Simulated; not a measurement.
**NbC/SiC/TiC: conductance against the thickness of the layer**

Aim: the conductance of NbC/SiC/TiC junctions as the barrier thickens. The lower electrode is NbC rock salt(111), the upper one TiC rock salt(111); the barrier is SiC zinc blende(111) (whole bilayers). In the first transport cell, after relaxation, the nearest pair of electrode and barrier is C–C at 3.04 Å, at a slant, too long for a bond, at the lower face and C–Si at 1.87 Å, along the normal, at the upper one. A gap without bonds adds to the barrier. All share a net of side 3.182 Å, which strains the lower electrode by +0.0 %, the upper one by +3.9 % and the barrier by +2.7 %, against typed lattice constants near PBE's. The first steps treat the bulk electrodes alone.

Calculated with an electronic-structure code; PBE DFT, plane waves, PAW files, in the first sound run; inputs show where later runs differ.

This is a report of a sequence of runs, with most program output left out.

**1. The structure**

It takes space group Fm-3m (No. 225, cubic). The conventional cell has a = 4.500 Å, b = 4.500 Å, c = 4.500 Å, α = 90.00°, β = 90.00°, γ = 90.00°. Nb has 6 C at 2.25 Å nearest. C has 6 Nb at 2.25 Å nearest. Farther neighbours are not listed.

**2. Layer spacing of the electrode, electrode NbC rock salt(111)**

The electrode is held to the junction's net and relaxed along the normal; its spacing is used for the ideal lead layers.

input.yaml

```yaml
crystal:
  lattice:
    - [3.182, 0.0, 0.0]
    - [-1.591, 2.7556928348, 0.0]
    - [0.0, 0.0, 7.7941952248]
  atoms:
    - { symbol: Nb, position: [0.0, 0.0, 0.0] }
    - { symbol: C, position: [0.3333333333, 0.6666666667, 0.1666666667] }
    - { symbol: Nb, position: [0.6666666667, 0.3333333333, 0.3333333333] }
    - { symbol: C, position: [0.0, 0.0, 0.5] }
    - { symbol: Nb, position: [0.3333333333, 0.6666666667, 0.6666666667] }
    - { symbol: C, position: [0.6666666667, 0.3333333333, 0.8333333333] }
kpoints:
  mp_grid: { grid: [12, 12, 4] }
scf:
  occupations: { method: fermi_dirac, width: 0.1 }
  max_iter: 150
hamiltonian:
  xc: pbe
relax:
  f_tol: 0.01
  max_steps: 40
  cell: { fix: [a, b, angles] }
```

Command:

```
dft run input.yaml --threads 4 --pin off --max-ram 12288MiB --backend cpu --events-out ev --progress --plain --runs-dir out
```

It took 9.4 s on 4 threads of Arm Neoverse V2, shared host; peak memory 0.44 GiB; 33 s of CPU time.

Step by step:

| step | energy less that of the first step (eV) | largest force component (eV/Å) | pressure (GPa) | volume (Å³) |
| --- | --- | --- | --- | --- |
| 1 | 0.0000 | 0.0000 | -2.85 | 68.34 |
| 2 | -0.0007 | 0.0000 | 0.65 | 67.54 |
| 3 | -0.0042 | 0.0000 | -1.20 | 67.96 |
| 4* | -0.0037 | 0.0000 | -1.21 | 67.96 |
| 5 | -0.0037 | 0.0000 | -1.18 | 67.95 |
| 6* | -0.0037 | 0.0000 | -1.18 | 67.95 |

Relaxation steps marked * repeat the geometry before them on a plane-wave basis chosen anew for their cell, so energy and pressure can jump there. Relaxation step 2 was tried and not accepted.

The run keeps the 36 symmetry operations that it works with, so distortions that break them were not tested.

| cell as run | before | after | change |
| --- | --- | --- | --- |
| a (Å) | 3.182 | 3.182 | -0.0 % |
| b (Å) | 3.182 | 3.182 | -0.0 % |
| c (Å) | 7.794 | 7.750 | -0.6 % |
| volume (Å³/atom) | 11.39 | 11.33 | -0.6 % |

The relaxed structure:

```xyz
6
Lattice="3.1820 0.0000 0.0000 -1.5910 2.7557 0.0000 0.0000 0.0000 7.7495" Properties=species:S:1:pos:R:3 pbc="T T T"
Nb    0.0000    0.0000    0.0000
C     0.0000    1.8371    1.2916
Nb    1.5910    0.9186    2.5832
C     0.0000    0.0000    3.8748
Nb    0.0000    1.8371    5.1663
C     1.5910    0.9186    6.4579
```

This step gave:

```
free energy  : -14412.9811 eV
Fermi energy : 18.51 eV
pressure     : -1.177 GPa
```

The cell shrank by 0.6 % in volume.

**3. Layer spacing of the electrode, electrode TiC rock salt(111)**

System of this step: TiC. The structure is trigonal, space group R-3m (No. 166). The conventional cell has a = 3.182 Å, b = 3.182 Å, c = 7.294 Å, α = 90.00°, β = 90.00°, γ = 120.00°. Nearest to Ti lie 6 C at 2.20 Å. Nearest to C lie 6 Ti at 2.20 Å. Farther neighbours are not listed.

input.yaml, the sections that differ from step 2:

```yaml
crystal:
  lattice:
    - [3.182, 0.0, 0.0]
    - [-1.591, 2.7556928348, 0.0]
    - [0.0, 0.0, 7.2936325414]
  atoms:
    - { symbol: Ti, position: [0.0, 0.0, 0.0] }
    - { symbol: C, position: [0.3333333333, 0.6666666667, 0.1666666667] }
    - { symbol: Ti, position: [0.6666666667, 0.3333333333, 0.3333333333] }
    - { symbol: C, position: [0.0, 0.0, 0.5] }
    - { symbol: Ti, position: [0.3333333333, 0.6666666667, 0.6666666667] }
    - { symbol: C, position: [0.6666666667, 0.3333333333, 0.8333333333] }
# kpoints, scf, hamiltonian, relax: as in step 2
```

Wall time 5.6 s (4 threads); peak memory 0.43 GiB.

The steps of the relaxation:

| step | energy less that of the first step (eV) | largest force component (eV/Å) | pressure (GPa) | volume (Å³) |
| --- | --- | --- | --- | --- |
| 1 | 0.0000 | 0.0000 | -10.66 | 63.96 |
| 2 | -0.0015 | 0.0000 | -12.33 | 64.48 |
| 3 | -0.0022 | 0.0000 | -11.88 | 64.33 |
| 4* | -0.0028 | 0.0000 | -11.87 | 64.33 |

Relaxation steps marked * repeat the geometry before them on a plane-wave basis chosen anew for their cell, so energy and pressure can jump there.

The run keeps the 36 symmetry operations that it works with, so distortions that break them were not tested.

| conventional cell, symmetrised | before | after | change |
| --- | --- | --- | --- |
| a (Å) | 3.182 | 3.182 | -0.0 % |
| b (Å) | 3.182 | 3.182 | -0.0 % |
| c (Å) | 7.294 | 7.337 | +0.6 % |
| volume (Å³/atom) | 10.66 | 10.72 | +0.6 % |

The relaxed structure:

```xyz
6
Lattice="3.1820 0.0000 0.0000 -1.5910 2.7557 0.0000 0.0000 0.0000 7.3367" Properties=species:S:1:pos:R:3 pbc="T T T"
Ti    0.0000    0.0000    0.0000
C     0.0000    1.8371    1.2228
Ti    1.5910    0.9186    2.4456
C     0.0000    0.0000    3.6683
Ti    0.0000    1.8371    4.8911
C     1.5910    0.9186    6.1139
```

This step gave:

```yaml
free_energy: -8256.5542 eV
fermi_energy: 13.84 eV
pressure: -11.87 GPa
```

The cell grew by 0.6 % in volume.

**4. Relaxing the interfaces**

System of this step: NbC/SiC/TiC. The cell holds 14 atoms: 2 Nb, 7 C, 3 Si and 2 Ti. Cell: a = 3.182 Å, b = 3.182 Å, c = 32.145 Å, α = 90.0°, β = 90.0°, γ = 120.0°. Vacuum lies along c.

Tunnelling depends exponentially on distance, so the interfaces are relaxed first. A short slab in vacuum serves: only the barrier and the layers next to it are taken over, and later cells can add or drop layers in the barrier's middle. The dipole correction removes the field that unlike faces would set up across the vacuum.

input.yaml

```yaml
crystal:
  lattice:
    - [3.182, 0.0, 0.0]
    - [-1.591, 2.7556928348, 0.0]
    - [0.0, 0.0, 32.1445565282]
  atoms:
    - { symbol: Nb, position: [0.33333333, 0.66666667, 0.2488757309] }
    - { symbol: C, position: [0.66666667, 0.33333333, 0.2892879399] }
    - { symbol: Nb, position: [0.0, 0.0, 0.3297001489] }
    - { symbol: C, position: [0.33333333, 0.66666667, 0.370112358] }
    - { symbol: C, position: [0.66666667, 0.33333333, 0.404332771] }
    - { symbol: Si, position: [0.0, 0.0, 0.4236228615] }
    - { symbol: C, position: [0.0, 0.0, 0.481493133] }
    - { symbol: Si, position: [0.33333333, 0.66666667, 0.5007832235] }
    - { symbol: C, position: [0.33333333, 0.66666667, 0.5586534951] }
    - { symbol: Si, position: [0.66666667, 0.33333333, 0.5779435856] }
    - { symbol: C, position: [0.66666667, 0.33333333, 0.637673761] }
    - { symbol: Ti, position: [0.0, 0.0, 0.675490597] }
    - { symbol: C, position: [0.33333333, 0.66666667, 0.7133074331] }
    - { symbol: Ti, position: [0.66666667, 0.33333333, 0.7511242691] }
kpoints:
  mp_grid: { grid: [8, 8, 1] }
scf:
  occupations: { method: fermi_dirac, width: 0.1 }
  max_iter: 150
hamiltonian:
  xc: pbe
efield:
  axis: 3
  dipole_correction: true
relax:
  f_tol: 0.04
  max_steps: 60
output:
  forces: true
```

The job ended after 29 s (4 threads; peak memory 0.74 GiB).

Step by step:

| step | energy less that of the first step (eV) | largest force component (eV/Å) |
| --- | --- | --- |
| 1 | 0.0000 | 3.0130 |
| 2 | -1.4344 | 2.6879 |
| 3 | -2.6025 | 2.6278 |
| 4 | -2.9653 | 1.0283 |
| 5 | -3.1731 | 0.3282 |
| 6 | -3.1991 | 0.6760 |
| 7 | -3.2260 | 0.1545 |
| 8 | -3.2265 | 0.1282 |
| 9 | -3.2277 | 0.0115 |

Forces are held to the 6 operations that the run works with; a distortion that breaks them can't arise in this run.

The atoms that moved most (Å):

| atom | dx | dy | dz | length |
| --- | --- | --- | --- | --- |
| C4 | 0.000 | 0.000 | -0.839 | 0.839 |
| C2 | 0.000 | 0.000 | -0.768 | 0.768 |
| Nb3 | 0.000 | 0.000 | -0.538 | 0.538 |
| Nb1 | 0.000 | 0.000 | -0.491 | 0.491 |
| C5 | 0.000 | 0.000 | 0.484 | 0.484 |
| C13 | 0.000 | 0.000 | 0.351 | 0.351 |
| Si10 | 0.000 | 0.000 | 0.347 | 0.347 |
| C9 | 0.000 | 0.000 | 0.338 | 0.338 |

Numbers from this step:

| Item | Value |
| --- | --- |
| free energy | -17765.1099 eV |
| Fermi energy | 5.218 eV |

The largest force component on a free atom ends at 0.012 eV/Å. At one or more of this run's solves the program warned of density in the dipole ramp over its bound, where dipole, forces and levels can be off.

**5. The open system: T(E)**

This step: PBE DFT, plane waves, PAW files; ballistic transmission by layer matching between semi-infinite leads.

System of this step: NbC/SiC/TiC. The cell holds 36 atoms: 19 C, 7 Nb, 3 Si and 7 Ti. Its edges and angles: a = 3.182 Å, b = 3.182 Å, c = 58.324 Å, α = 90.0°, β = 90.0°, γ = 120.0°. Regions: left electrode, 15 atoms (8 C and 7 Nb); barrier, 6 atoms (3 C and 3 Si); right electrode, 15 atoms (8 C and 7 Ti). Vacuum lies along c.

The relaxed core is set between ideal electrode layers (this cell holds 6 atomic planes between the electrodes; where that differs from the relaxed slab, whole periods were copied in or cut out without a new relaxation), which the solver continues as semi-infinite leads. A wide energy window on a coarse mesh (12×12) shows where the Fermi level lies against the barrier's bands; the projected density of states shows how far the metals' states reach in.

input.yaml

```yaml
crystal:
  lattice:
    - [3.182, 0.0, 0.0]
    - [-1.591, 2.7556928348, 0.0]
    - [0.0, 0.0, 58.3238006776]
  atoms:
    - { symbol: C, position: [0.66666667, 0.33333333, 0.1200196132] }
    - { symbol: Nb, position: [0.0, 0.0, 0.1421647025] }
    - { symbol: C, position: [0.33333333, 0.66666667, 0.1643097917] }
    - { symbol: Nb, position: [0.66666667, 0.33333333, 0.186454881] }
    - { symbol: C, position: [0.0, 0.0, 0.2085999702] }
    - { symbol: Nb, position: [0.33333333, 0.66666667, 0.2307450595] }
    - { symbol: C, position: [0.66666667, 0.33333333, 0.2528901487] }
    - { symbol: Nb, position: [0.0, 0.0, 0.275035238] }
[... 24 atom lines left out ...]
    - { symbol: Ti, position: [0.33333333, 0.66666667, 0.8170841341] }
    - { symbol: C, position: [0.66666667, 0.33333333, 0.8380495516] }
    - { symbol: Ti, position: [0.0, 0.0, 0.8590149692] }
    - { symbol: C, position: [0.33333333, 0.66666667, 0.8799803868] }
kpoints:
  mp_grid: { grid: [12, 12, 1] }
scf:
  occupations: { method: fermi_dirac, width: 0.1 }
  max_iter: 150
hamiltonian:
  xc: pbe
output:
  transmission:
    kmesh: [12, 12]
    e_range: [-2, 3]
    de: 0.1
    leads: [[6, 8], [28, 30]]
  dos: { projected: true, e_range: [-6, 5], de: 0.05 }
  write_potential: true
  write_density: true
  volumetric_format: npy
  elf: true
```

Elapsed: 2.4 min, on 4 threads; peak memory 3 GiB; 9.4 min of CPU time.

This step gave:

* free energy: -56044.3432 eV
* Fermi energy: 9.517 eV
* level to which the leads are filled: 0 eV from the Fermi level
* transmission at the Fermi level (a spin, zone mean): 0.04542
* channels of the lower lead: 1.333
* channels of the upper lead: 0.4792
* potential step in the lower lead: 65.8 meV
* potential step in the upper lead: 32.9 meV

One spin. Table of transmission, zone mean by energy, zero at the Fermi level:

| energy (eV) | transmission, zone mean |
| --- | --- |
| -2.00 | 0.121 |
| -1.80 | 0.104 |
| -1.70 | 0.132 |
| -1.50 | 0.203 |
| -1.30 | 0.158 |
| -1.20 | 0.185 |
| -1.10 | 0.143 |
| -1.00 | 0.0972 |
| -0.80 | 0.0214 |
| -0.60 | 0.0100 |
| -0.40 | 0.00801 |
| -0.30 | 0.00383 |
| -0.10 | 0.0216 |
| 0.00 | 0.0454 |
| 0.10 | 0.0721 |
| 0.20 | 0.115 |
| 0.40 | 0.134 |
| 0.60 | 0.0328 |
| 0.80 | 0.0164 |
| 0.90 | 0.0126 |
| 1.10 | 0.00709 |
| 1.30 | 0.00485 |
| 1.40 | 0.00400 |
| 1.60 | 0.00363 |
| 1.80 | 0.00289 |
| 2.00 | 0.00283 |
| 2.10 | 0.00284 |
| 2.30 | 0.0251 |
| 2.50 | 0.0489 |
| 2.60 | 0.0717 |
| 2.70 | 0.0328 |
| 2.80 | 0.0515 |
| 3.00 | 0.0195 |

One spin. Table of open channels, zone mean by energy, zero at the Fermi level:

| energy (eV) | lower lead | upper lead |
| --- | --- | --- |
| -2.00 | 0.417 | 2.15 |
| -1.90 | 0.375 | 1.98 |
| -1.70 | 0.417 | 1.77 |
| -1.60 | 0.375 | 1.73 |
| -1.50 | 0.5 | 1.54 |
| -1.30 | 0.569 | 1.38 |
| -1.20 | 0.646 | 1.29 |
| -1.10 | 0.771 | 1.29 |
| -0.90 | 0.938 | 1 |
| -0.80 | 0.965 | 0.833 |
| -0.60 | 1.09 | 0.708 |
| -0.50 | 1.01 | 0.708 |
| -0.40 | 1.01 | 0.417 |
| -0.20 | 1.21 | 0.312 |
| -0.10 | 1.25 | 0.312 |
| 0.00 | 1.33 | 0.479 |
| 0.20 | 1.38 | 0.5 |
| 0.30 | 1.38 | 0.583 |
| 0.40 | 1.39 | 0.625 |
| 0.60 | 1.39 | 0.861 |
| 0.70 | 1.64 | 0.931 |
| 0.80 | 1.64 | 1.01 |
| 1.00 | 1.76 | 1.09 |
| 1.10 | 1.76 | 1.09 |
| 1.20 | 1.81 | 1.26 |
| 1.40 | 1.56 | 1.34 |
| 1.50 | 1.72 | 1.41 |
| 1.60 | 1.81 | 1.42 |
| 1.80 | 2.26 | 1.34 |
| 1.90 | 2.51 | 1.68 |
| 2.10 | 2.35 | 1.68 |
| 2.20 | 1.98 | 1.60 |
| 2.30 | 1.98 | 1.89 |
| 2.50 | 1.65 | 1.89 |
| 2.60 | 1.56 | 2.14 |
| 2.70 | 1.35 | 1.99 |
| 2.90 | 1.23 | 1.77 |
| 3.00 | 1.35 | 1.35 |

Transmission over k1 and k2. At 0.0000 eV from the Fermi level.

Ten even steps from '0' (0.000) to '9' (0.440):
```
100000010000
009101900000
001300310000
000000000000
101004400101
009304940390
110100440010
000000000000
000001300310
000000910190
100001000000
010001010001
```
Columns: k1 (b1) from -0.5 to 0.417; rows upwards: k2 (b2) from -0.5 to 0.417.

Open channels of the lower lead over k1 and k2. At 0.0000 eV from the Fermi level.

Ten even steps from '0' (0.00) to '9' (3.00):
```
333663333333
333636333303
666333366633
363366633633
336366663633
333366966333
333636666363
333633666336
633666333366
330333363633
333333336633
333633333633
```
Columns: k1 (b1) from -0.5 to 0.417; rows upwards: k2 (b2) from -0.5 to 0.417.

Open channels of the upper lead over k1 and k2. At 0.0000 eV from the Fermi level.

Ten even steps from '0' (0.00) to '9' (3.00):
```
303003030000
033303330000
003300330000
000030300000
333006600333
003336963330
333300660033
000000303000
000003300330
000003330333
300003030030
030003030003
```
Columns: k1 (b1) from -0.5 to 0.417; rows upwards: k2 (b2) from -0.5 to 0.417.

Projected DOS an atom over height of the atomic layer and energy from the Fermi level. Layers: C Nb C Nb C Nb C Nb C Nb C Nb C Nb C SiC C Si C Si C Ti C Ti C Ti C Ti C Ti C Ti C Ti C; projections on atoms miss part of the total, and the computed bands can run out at the top of the range; a column is the mean of 3 neighbouring layers, the last of those left over.

Values in states/eV, 22 rows by 12 columns, each cell a mean:
```
0.66 1.20 0.70 1.14 0.44 0.05 0.09 0.69 0.59 0.98 0.51 0.52
0.42 0.73 0.64 0.83 0.27 0.02 0.07 0.50 0.36 0.60 0.42 0.38
0.29 0.62 0.36 0.64 0.22 0.02 0.06 0.36 0.34 0.54 0.38 0.32
0.37 0.68 0.47 0.63 0.24 0.04 0.07 0.24 0.31 0.49 0.28 0.36
0.36 0.51 0.33 0.49 0.30 0.28 0.11 0.17 0.16 0.22 0.23 0.43
0.49 0.44 0.34 0.37 0.27 0.24 0.22 0.29 0.21 0.21 0.35 1.52
0.72 0.35 0.27 0.37 0.62 0.28 0.52 0.46 0.19 0.13 0.14 0.68
0.68 0.41 0.34 0.39 0.85 0.09 0.35 0.32 0.23 0.23 0.20 1.25
0.53 0.23 0.21 0.30 0.88 0.23 0.39 0.38 0.34 0.36 0.30 0.66
0.75 0.27 0.22 0.28 0.46 0.30 0.53 0.59 0.51 0.46 0.48 0.68
0.29 0.12 0.12 0.12 0.17 0.41 0.71 0.85 0.84 0.77 0.62 0.80
0.31 0.18 0.21 0.16 0.20 0.53 0.62 1.04 1.14 1.17 0.98 0.70
0.61 0.24 0.24 0.22 0.31 0.52 0.55 0.89 1.14 1.03 1.32 0.77
0.49 0.27 0.25 0.32 0.49 0.51 0.62 0.91 1.09 1.13 1.19 0.52
0.39 0.38 0.36 0.37 0.56 0.50 0.44 0.48 0.52 0.43 0.63 0.24
0.85 0.65 0.52 0.66 0.96 0.52 0.44 0.50 0.73 0.51 0.77 0.20
0.95 1.18 1.14 1.32 1.14 0.46 0.42 0.46 0.65 0.58 0.65 0.20
0.60 1.88 1.97 1.87 0.63 0.33 0.23 0.22 0.40 0.39 0.41 0.10
0.53 1.09 1.09 0.97 0.54 0.61 0.48 0.25 0.24 0.29 0.28 0.07
0.21 0.40 0.35 0.41 0.25 0.27 0.28 0.16 0.16 0.16 0.14 0.03
0.29 0.49 0.46 0.48 0.30 0.16 0.17 0.03 0.05 0.06 0.03 0.01
0.20 0.51 0.50 0.51 0.19 0.12 0.14 0.01 0.00 0.00 0.00 0.00
```
Columns: height of the atomic layer (Å) from 8.29 to 50.7 (not evenly spaced); rows upwards: energy from the Fermi level (eV) from -6 to 2.15.

Valence density in the ca plane at fractional y = 0.000, with atoms of Nb and C and Si and Ti within 0.2 Å of it. It is the smooth field of the valence electrons, not physical close to the nuclei.

Ten steps, logarithmic in the rise over the least value, from '0' (0.0 e/Å³) to '9' (7.2 e/Å³), each cell a mean:
```
66653221237998631001222234566642000110001269
45543222235776431001344333455532112221111246
33333433333344332101344322234332223443222333
32234544443333432101344321123322234543223343
33334444443333432101344321123322234443222333
44433333334555432101344332344432122332112234
56653222236888531001233334566542001111001258
66654211247999731001220145666642000000000279
```
Columns run along c (16.0 Å, from fractional 0.33 to 0.61 of the cell), rows up along a (3.2 Å). Atoms in or near the plane, at fractional coordinates: C at (0.34, 0.00), Nb at (0.41, 0.00), Si at (0.47, 0.00), C at (0.51, 0.00).

Electrostatic potential energy in the ca plane at fractional y = 0.000, with atoms of Nb and C and Si and Ti within 0.2 Å of it. With pseudopotentials it is smooth inside the atoms' cores, unlike the true potential.

Ten even steps from '0' (-58 eV) to '9' (16 eV), each cell a mean:
```
99999999999999999998620015899998512789998730
99999999999999999999863357898888877888899864
99999999999999999999987788888778888877788888
99999999999999999999999999887667888866788898
99999999999999999999998888888767888876788888
99999999999999999999876678888888888888888876
99999999999999999999740036899888745788998851
99999999999999999998610005899998300689998730
```
Columns run along c (16.0 Å, from fractional 0.00 to 0.27 of the cell; values clipped at the 3rd and 97th percentile), rows up along a (3.2 Å). Atoms in or near the plane, at fractional coordinates: Nb at (0.14, 0.00), C at (0.21, 0.00).

ELF in the ca plane at fractional y = 0.000, with atoms of Nb and C and Si and Ti within 0.2 Å of it. It is the smooth field of the valence electrons, not physical close to the nuclei.

Values, 5 rows by 16 columns, each cell a mean:
```
0.61 0.57 0.20 0.31 0.66 0.32 0.12 0.38 0.36 0.74 0.62 0.29 0.11 0.14 0.12 0.34
0.49 0.25 0.27 0.44 0.29 0.51 0.22 0.59 0.60 0.35 0.71 0.33 0.56 0.57 0.37 0.43
0.24 0.22 0.32 0.61 0.31 0.72 0.27 0.55 0.55 0.14 0.45 0.36 0.75 0.72 0.46 0.67
0.64 0.33 0.24 0.35 0.43 0.38 0.19 0.58 0.57 0.49 0.78 0.32 0.40 0.43 0.29 0.33
0.45 0.63 0.20 0.33 0.57 0.35 0.10 0.28 0.33 0.78 0.45 0.29 0.05 0.08 0.08 0.35
```
Columns run along c (16.0 Å, from fractional 0.33 to 0.61 of the cell), rows up along a (3.2 Å). Atoms in or near the plane, at fractional coordinates: C at (0.34, 0.00), Nb at (0.41, 0.00), Si at (0.47, 0.00), C at (0.51, 0.00).

At the Fermi level the transmission is 0.045, as a zone mean for one spin on this coarse mesh. At the Fermi level the layers of this cell's barrier hold from 0.024 to 0.39 states an eV and atom. In the worse lead the potential repeats within 66 meV, which the program flags as too much for a lead, so G carries that doubt.

[end of part 1 of 3]

[Logs are printed without paths, hosts, clocks, repeated set-up lines and the standing remarks that a program may print on its own settings, such as how far it seeks lower states.]

[Hosts, paths, dates, database ids (printed as entryN), source tags and the programs' standing remarks are cut or masked in the printed files.]
